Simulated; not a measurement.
# Stack of 1T-MgBr2 under 1T-ZnBr2, upper layer turned by 180° in a perpendicular field, part 2 of 2

Aim: how the stack of 1T-MgBr2 under 1T-ZnBr2, upper layer turned by 180° screens a field along its normal, and what the field does to its bands. A positive field points along +c.

Plane-wave DFT, PBE-D3(BJ), built-in PAW.

So far, gap on the k-mesh (eV): step 2 (relaxing the slab) 3.51.

### Step 3. Single point, field 0, start network

A sawtooth potential applies the field, turning back in the middle of the vacuum. With the dipole correction the typed value is the field outside the slab. The induced dipole is small, so the SCF threshold is tight.

The cell differs from the one that the last finished run ended in (c 48.003 → 27.289 Å).

input.yaml reads:

```yaml
crystal:
  lattice:
    - [3.7817245168, 0.0, 0.0]
    - [-1.8908622584, 3.2750695016, 0.0]
    - [0.0, 0.0, 27.2887459436]
  atoms:
    - { symbol: Br, position: [0.6666666667, 0.3333333333, 0.3298062879] }
    - { symbol: Mg, position: [0.0, 0.0, 0.3859021539] }
    - { symbol: Br, position: [0.3333333333, 0.6666666667, 0.4418271065] }
    - { symbol: Br, position: [0.6666666667, 0.3333333333, 0.562021179] }
    - { symbol: Zn, position: [0.3333333333, 0.6666666667, 0.6160191612] }
    - { symbol: Br, position: [0.0, 0.0, 0.6701937121] }
kpoints:
  mp_grid: { grid: [18, 18, 1] }
  band_path:
    path: [[0, 0, 0], [0.5, 0, 0], [0.33333333, 0.33333333, 0], [0, 0, 0]]
    npoints: 16
hamiltonian:
  xc: pbe
  dispersion: d3bj
scf:
  occupations: { method: fermi_dirac, width: 0.02585 }
  convergence: { dr2_threshold: 1.0e-10 }
efield:
  axis: 3
  dipole_correction: true
  ramp_position: 0.97
  ramp_width: 0.06
  amplitude: 0
output:
  dos: { projected: true, e_range: [-6, 5] }
  write_potential: true
  write_density: true
  volumetric_format: npy
  elf: true
```

Launch:

```console
> dft run input.yaml --threads 4 --pin off --max-ram 6144MiB --backend cpu --events-out ev --progress --plain --runs-dir out
```

Numbers of over 12 decimals in the logs are rounded to 6 here.

Output:

```text
[...]
Crystal: 6 atoms, lattice volume = 337.982 Å³
Basis set: ecut = 420 eV, 6619 PW (Γ)
Bands: 31, of which v1, the nominal top of the filled ones, is band 25 counted from 1 (24 counted from 0)
Symmetry: 6 space group operations
[...]
k-points: 37 of 324 (time reversal used)
[...]
SCF iter   1: F=—  HF=-16383.875396 eV  |F-HF|=—  |Δ(HF+E_count)|=         —  Δρ=6.41e-4  dr2=5.94e-3  ethr=1.77e-3  p=-0.039 e·Å  D=-2.08e-2 V/Å  ΔV_dip=0.57 eV  dr2_dipole=3.24e-3  V_vac-E_F(+/−)=5.38/4.81 eV  ⟨swp⟩=15.3  Hψ=8292  notcnv=0  defer=7
efield: sawtooth ramp at fractional position 0.9700 (set: `efield.ramp_position`, or a place that a band, a saddle search or an elastic batch's reference lends), width 0.0600; the density the first Hamiltonian is built on has a dipole p = -0.039 e·Å; the dipole correction subtracts the counter field D = -2.08e-2 V/Å, which shifts the + side's vacuum level by +0.57 eV against the − side's; the planar-averaged density in the ramp window peaks in size at 4.6e-6 e/Å³
[...]
SCF iter   2: F=—  HF=-16383.874515 eV  |F-HF|=—  |Δ(HF+E_count)|=   8.81e-4  Δρ=4.18e-4  dr2=1.50e-3  ethr=1.19e-5  p=-0.013 e·Å  D=-6.85e-3 V/Å  ΔV_dip=0.19 eV  dr2_dipole=5.61e-5  V_vac-E_F(+/−)=5.32/5.14 eV  ⟨swp⟩=3.1  Hψ=2573  notcnv=0  defer=57
[...]
SCF iter  10: F=-16383.874210 eV  HF=-16383.874210 eV  |F-HF|=9.09e-12  |Δ(HF+E_count)|=  5.02e-10  Δρ=7.73e-8  dr2=2.72e-11  ethr=1.00e-12  p=-0.001 e·Å  D=-7.13e-4 V/Å  ΔV_dip=0.02 eV  dr2_dipole=5.93e-13  V_vac-E_F(+/−)=5.30/5.28 eV  ⟨swp⟩=12.8  Hψ=4204  notcnv=0
SCF 1 converged in 10 iterations: F = -16383.874210 eV  dr2 = 2.72e-11
[...]
NSCF: frozen V_eff on 49 k-points
efield: sawtooth ramp at fractional position 0.9700 (kept from the solve that this one continues, or follows in the run), width 0.0600; the density the first Hamiltonian is built on has a dipole p = -0.001 e·Å; the dipole correction subtracts the counter field D = -7.13e-4 V/Å, which shifts the + side's vacuum level by +0.02 eV against the − side's; the planar-averaged density in the ramp window peaks in size at 2.5e-6 e/Å³
WARN: The output density's exchange-correlation potential varies sharply where the density is thin. Do not read a vacuum level from v_tot or v_xc, or from such a field of the output density. On a cell that repeats whose density bears no net charge and no dipole along the vacuum's axis use v_es (v_loc + v_h of the components); under efield.dipole_correction with no amplitude use v_es + v_field, which holds any externa [...]
SCF converged after 10 iterations
Free energy (F): -16383.874210 eV
[...]
Internal energy: -16383.874210 eV  (E = F + TS)
E sigma→0 (E₀):  -16383.874210 eV
Fermi energy:    -0.580337 eV
Dipole field:    D = -0.000714 V/Å  (p = -0.001333 e·Å, saw-weighted, corrected)
Work function:   Φ+ = 5.2979 eV   Φ− = 5.2784 eV
Levels:          The Fermi level and band energies are counted from a zero that moves with the ramp; work functions are not
[...]
--- Band table (eV; the first three rows and the last of 37) ---
  k-point 0: bands = [... 21 lower, -2.5678, -2.5678, -2.3827, -2.3827, 1.2437, 2.5035, 3.2009, 3.5660, ... 2 higher]
  k-point 1: bands = [... 21 lower, -2.6634, -2.5810, -2.4675, -2.3664, 1.3708, 2.6227, 3.3518, 3.7057, ... 2 higher]
  k-point 2: bands = [... 21 lower, -2.7800, -2.6722, -2.6184, -2.3501, 1.6660, 2.9218, 3.7179, 4.0592, ... 2 higher]
  k-point 36: bands = [... 21 lower, -3.3676, -3.3365, -2.8920, -2.8638, 1.9799, 3.7395, 5.1371, 5.3769, ... 2 higher]
```

The job ended after 48 s (4 threads of Intel Xeon at 2.50GHz (Skylake/Cascade Lake), shared host; peak memory 0.88 GiB; 2.5 min of CPU time).

Numbers from this step:

```yaml
gap_on_the_k_mesh: 3.500 eV
dipole_along_the_normal: -0.001333 e·Å
gap_along_the_path: 3.500 eV
smallest_direct_gap_along_the_path: 3.626 eV
ionisation_energy_upper_face: 7.067 eV
electron_affinity_upper_face: 3.567 eV
gap_the_smaller_of_path_and_mesh: 3.500 eV
```

Running mean over a fixed 2.7 Å (it still follows the layers) of the planar mean; the ramp of the sawtooth is left out. The electron's electrostatic potential energy less the Fermi level by z:

```csv
z (Å),electron's electrostatic potential energy less the Fermi level (eV)
3.5,5.28
4.0,5.28
4.5,5.28
5.0,5.28
5.5,5.27
6.0,5.25
6.5,5.14
7.0,4.60
7.5,2.64
8.0,-9.4e-5
8.5,-1.86
9.0,-3.61
9.5,-5.62
10.0,-5.92
10.5,-5.52
11.0,-5.88
11.5,-5.81
12.0,-3.91
12.5,-2.11
13.0,-0.533
13.5,1.17
14.0,0.903
14.5,-0.926
15.0,-2.50
15.5,-4.32
16.0,-5.71
16.5,-5.64
17.0,-5.57
17.5,-5.79
18.0,-4.72
18.5,-2.86
19.0,-1.19
19.5,1.09
20.0,3.65
20.5,4.95
21.0,5.23
21.5,5.28
22.0,5.29
22.5,5.30
23.0,5.30
23.5,5.30
24.0,5.30
```

The density of states has structure finer than the step of the table below, so its rows give means over 0.25 eV, whole bins alone (the curve runs from -6 to 3.73 eV). Peaks (eV: height): -5.780: 9.88, -5.310: 20.7, -4.870: 21.9, -3.270: 10.4, -2.690: 15.0, -2.580: 15.5, -2.140: 32.0.

Density of states against energy, zero at the Fermi level of the run, which the smearing sets inside the gap; means over each step:

```csv
energy (eV),density of states (states/eV a cell)
-5.75,3.79
-5.50,2.55
-5.25,5.08
-5.00,5.66
-4.75,5.68
-4.50,4.15
-4.25,2.75
-4.00,3.11
-3.75,4.73
-3.50,7.14
-3.25,7.68
-3.00,6.56
-2.75,7.86
-2.50,11.2
-2.25,10.0
-2.00,8.13
-1.75,1.47
-1.50,0
-1.25,0
-1.00,0
-0.75,0
-0.50,0
-0.25,0
0.00,0
0.25,0
0.50,0
0.75,0
1.00,0
1.25,0
1.50,0
1.75,0.458
2.00,1.28
2.25,1.78
2.50,3.64
2.75,0.639
3.00,0.0106
3.25,0.201
3.50,0.671
```

Projected DOS per atom over height of the atomic layer and energy from the Fermi level. Layers: Br Mg Br Br Zn Br from below.

Ten even steps from '0' (0.00 states/eV) to '9' (3.57 states/eV), each cell a mean:
```
010000
000000
000131
000020
000000
000000
000000
000000
000000
000000
000000
000000
000304
405807
909203
505404
404403
102202
202202
414101
102111
000222
```
Columns: height of the atomic layer (Å) from 9 to 18.3 (not evenly spaced); rows upwards: energy from the Fermi level (eV) from -5.96 to 3.67.

Electronic bands along the path, in eV, zero at the Fermi level of the run, which the smearing sets inside the gap:

```
  point  band 22  band 23  band 24  band 25  band 26  band 27  band 28  band 29
      Γ    -1.99    -1.99    -1.80    -1.80     1.82     3.08     3.78     4.15
halfway    -2.57    -2.22    -2.14    -1.82     2.53     4.16     4.56     4.92
      M    -2.72    -2.47    -2.15    -1.95     1.73     3.48     4.56     4.74
halfway    -2.83    -2.64    -2.32    -2.13     2.25     4.05     5.37     5.52
      K    -2.79    -2.76    -2.31    -2.28     2.56     4.32     5.72     5.96
halfway    -2.62    -2.47    -2.30    -1.99     2.69     4.53     5.24     5.34
      Γ    -1.99    -1.99    -1.80    -1.80     1.82     3.08     3.78     4.15
```

Valence density in the ca plane at fractional y = 0.000, with atoms of Mg and Br within 0.2 Å of it. It is the smooth field of the valence electrons, not physical close to the nuclei.

Ten steps, logarithmic in the rise over the least value, from '0' (0 e/Å³) to '9' (25 e/Å³), each cell a mean:
```
00000000000000000000001687200000000000000013
00000000000000000000000242100000000000000012
00000000000000000000110000011100000001100011
00000000000000000001111000111110000011111111
00000000000000000011211000112110000112211110
00000000000000000011111000111110000011211110
00000000000000000001111000111100000011111111
00000000000000000000000111000000000000000011
00000000000000000000001475100000000000000012
00000000000000000000002798300000000000000013
```
Columns run along c (16.0 Å, from fractional 0.06 to 0.65 of the cell), rows up along a (3.8 Å). Atoms in or near the plane, at fractional coordinates: Mg at (0.39, 0.00).

ELF in the ca plane at fractional y = 0.000, with atoms of Mg and Br within 0.2 Å of it. It is the smooth field of the valence electrons, not physical close to the nuclei.

Ten even steps from '0' (0.00) to '9' (0.90), each cell a mean:
```
00000243410000000000000027950289863100000000
11232012102321000011111015898899752000000000
35666300146664200135553112589987521000000000
67888621368887300367875211234442100000000000
78888621378887400378986211111000000000000000
78888621378887400378885211122211000000000000
56777510257775200256764211467765310000000000
23454101024442100023331114799998641000000000
00110134301110000000000026974599853100000000
00000232410000000000000037930179863100000000
```
Columns run along c (16.0 Å, from fractional 0.30 to 0.88 of the cell), rows up along a (3.8 Å). Atoms in or near the plane, at fractional coordinates: Mg at (0.39, 0.00), Br at (0.67, 0.00).

Electrostatic potential energy in the ca plane at fractional y = 0.000, with atoms of Mg and Br within 0.2 Å of it. With pseudopotentials it is smooth inside the atoms' cores, unlike the true potential.

Ten even steps from '0' (-19 eV) to '9' (5 eV), each cell a mean:
```
99999999999999999999862000158999999999999872
99999999999999999999875201478999999999999886
99999999999999999998887655778899999998888887
99999999999999999988778878877789999987777777
99999999999999999987778888877789999876677677
99999999999999999987778888877789999877777777
99999999999999999998887767778889999988888778
99999999999999999999876433578999999999888887
99999999999999999999874000268999999999999873
99999999999999999999862000158999999999999872
```
Columns run along c (16.0 Å, from fractional 0.06 to 0.65 of the cell; values clipped at the 3rd and 97th percentile), rows up along a (3.8 Å). Atoms in or near the plane, at fractional coordinates: Mg at (0.39, 0.00).

The gap is 3.50 eV, with the valence edge 7.07 eV and the conduction edge 3.57 eV under the upper vacuum level.

### Step 4. Single point, field 0.1 V/Å

input.yaml: that of step 3 with these lines changed.

```diff
@@ -26,7 +26,6 @@
   dipole_correction: true
-  ramp_position: 0.97
-  ramp_width: 0.06
-  amplitude: 0
+  ramp_position: 0.9597
+  ramp_width: 0.0806
+  amplitude: 0.1
 output:
-  dos: { projected: true, e_range: [-6, 5] }
   write_potential: true
@@ -34,2 +33 @@
   volumetric_format: npy
-  elf: true
```

Output:

```text
[...]
Crystal: 6 atoms, lattice volume = 337.982 Å³
Basis set: ecut = 420 eV, 6619 PW (Γ)
Bands: 31, of which v1, the nominal top of the filled ones, is band 25 counted from 1 (24 counted from 0)
Symmetry: 6 space group operations
[...]
k-points: 37 of 324 (time reversal used)
[...]
k-point 0: bands = [... 21 lower, -2.5529, -2.5529, -2.2846, -2.2846, 1.3308, 2.4095, 3.2929, 3.4779, ... 2 higher]
  k-point 1: bands = [... 21 lower, -2.6858, -2.6097, -2.3710, -2.2691, 1.4593, 2.5258, 3.4449, 3.6155, ... 2 higher]
  k-point 2: bands = [... 21 lower, -2.7365, -2.6974, -2.6041, -2.2539, 1.7580, 2.8180, 3.8132, 3.9552, ... 2 higher]
  k-point 36: bands = [... 21 lower, -3.4630, -3.4039, -2.7887, -2.7872, 2.0748, 3.6556, 5.1424, 5.2807, ... 2 higher]
[key lines of the parts left out:]
SCF converged after 12 iterations
Free energy (F): -16383.877140 eV
Fermi energy:    -0.485228 eV
Dipole field:    D = 0.032082 V/Å  (p = 0.059924 e·Å, saw-weighted, corrected)
```

The job ended after 53 s (4 threads; peak memory 0.86 GiB; 2.8 min of CPU time).

The dipole is 0.0599 e·Å, 0.0613 e·Å from its value without field, and the gap 3.498 eV.

### Step 5. Atoms held, field -0.1 V/Å

input.yaml: that of step 4 with these lines changed.

```diff
@@ -28,3 +28,3 @@
   ramp_width: 0.0806
-  amplitude: 0.1
+  amplitude: -0.1
 output:
```

Output:

```text
[...]
Crystal: 6 atoms, lattice volume = 337.982 Å³
Basis set: ecut = 420 eV, 6619 PW (Γ)
Bands: 31, of which v1, the nominal top of the filled ones, is band 25 counted from 1 (24 counted from 0)
Symmetry: 6 space group operations
[...]
k-points: 37 of 324 (time reversal used)
[...]
k-point 0: bands = [... 21 lower, -2.4968, -2.4968, -2.4596, -2.4596, 1.1521, 2.5909, 3.1106, 3.6536, ... 2 higher]
  k-point 1: bands = [... 21 lower, -2.5851, -2.5537, -2.4991, -2.4525, 1.2781, 2.7129, 3.2593, 3.7944, ... 2 higher]
  k-point 2: bands = [... 21 lower, -2.8245, -2.6926, -2.5311, -2.4410, 1.5707, 3.0176, 3.6166, 4.1362, ... 2 higher]
  k-point 36: bands = [... 21 lower, -3.2831, -3.2678, -2.9969, -2.9278, 1.8842, 3.8209, 5.1028, 5.3372, ... 2 higher]
[key lines of the parts left out:]
SCF converged after 12 iterations
Free energy (F): -16383.877406 eV
Fermi energy:    -0.671774 eV
Dipole field:    D = -0.033516 V/Å  (p = -0.062602 e·Å, saw-weighted, corrected)
```

Run time: 47 s. Hardware: 4 threads; peak memory 0.86 GiB; 2.8 min of CPU time.

The dipole is -0.0626 e·Å, -0.0613 e·Å from its value without field, and the gap 3.496 eV.

### Step 6. Response, atoms held

This step: plane-wave DFT, PBE-D3(BJ), built-in PAW; response to a field along the normal, atoms held.

The dipoles give the slope, and the difference of two potentials shows where the field is screened.

Numbers from this step:

```
equivalent conductor thickness p/(ε₀AE) : 8.951 Å
distance between the outer atoms        : 9.289 Å
```

Table of dipole of the cell by applied field:

| applied field (V/Å) | dipole of the cell (e·Å) |
| --- | --- |
| -0.1000 | -0.0626 |
| 0.0000 | -0.00133 |
| 0.1000 | 0.0599 |

Local field over the applied field, running mean. From the potentials at -0.1 and 0.1 V/Å; running mean over 2.8 Å. Local field over applied field against z:

```
z (Å)  local field over applied field
  4.5                           0.999
  5.0                           0.997
  5.5                           0.991
  6.0                           0.971
  6.5                           0.919
  7.0                           0.816
  7.5                           0.672
  8.0                           0.515
  8.5                           0.373
  9.0                           0.279
  9.5                           0.237
 10.0                           0.223
 10.5                           0.217
 11.0                           0.223
 11.5                           0.236
 12.0                           0.267
 12.5                           0.329
 13.0                           0.404
 13.5                           0.444
 14.0                           0.439
 14.5                           0.388
 15.0                           0.301
 15.5                           0.222
 16.0                           0.172
 16.5                           0.146
 17.0                           0.143
 17.5                           0.162
 18.0                           0.206
 18.5                           0.292
 19.0                           0.422
 19.5                           0.579
 20.0                           0.733
 20.5                           0.864
 21.0                           0.945
 21.5                           0.981
 22.0                           0.994
 22.5                           0.998
 23.0                           0.999
```

The induced electron density oscillates, so the rows of the table below give means over windows of 2.98 Å about each position, cut where the curve ends. Its maxima inside the range that stand out by 2 % of the span (Å: e/Å³ per V/Å): 8.1: 0.00367, 11.1: 0.00233, 14.5: 0.00315, 17.3: 0.00146. Its minima: 9.9: -0.00236, 12.9: -0.00325, 16.2: -0.00143, 19.2: -0.00356.

Electrons, planar mean, per unit field. The induced electron density by z; means over each step:

```
z (Å)  induced electron density (e/Å³ per V/Å)
 5.61                                   1.7e-4
 8.59                                  0.00113
11.57                                  -3.7e-4
14.55                                   7.2e-4
17.53                                  -4.4e-4
20.51                                 -0.00121
```

The smaller of the gaps on the path and on the k-mesh, counted as 0 under 0.03 eV; in a wide-gap layer a fall can come from a state in the tilted vacuum. The gap stays at 3.50 eV for applied field from -0.1 to 0.1 V/Å.

By hand: between -0.1 and 0.1 V/Å the dipole changes by 0.1225 e·Å, a slope of 0.6126 e·Å²/V. A perfect conductor of thickness t has p = ε₀AEt, so t = 180.95 × 0.6126 / 12.385 = 8.95 Å (e/ε₀ = 180.95 V·Å, A in Å²).

The induced dipole is that of a conductor 8.95 Å thick.

### Step 7. Results

```yaml
gap_without_field: 3.50 eV
ionisation_energy_upper_face: 7.07 eV
electron_affinity_upper_face: 3.57 eV
equivalent_conductor_thickness_atoms_held: 8.95 Å
```

**Reading.** The induced dipole equals that of a perfect conductor 8.95 Å thick, while the outer atoms lie 9.29 Å apart; an out-of-plane ε follows only once a thickness t is chosen, by 1 − 1/ε = 8.95 Å / t. The gap stays within 0.01 eV of 3.50 eV over the fields run, up to 0.1 V/Å in size. Semilocal functionals give gaps that are too small, and excitons are not included. Spin-orbit coupling is left out.

[Logs are printed without paths, hosts, clocks, repeated set-up lines and the standing remarks that a program may print on its own settings, such as how far it seeks lower states.]

[Hosts, paths, dates, database ids (printed as entryN), source tags and the programs' standing remarks are cut or masked in the printed files.]

[Maps of the electrostatic potential energy from the program leave out the sawtooth potential of an applied field or a dipole correction, so their vacuum need not be flat; planar profiles and work functions include it.]
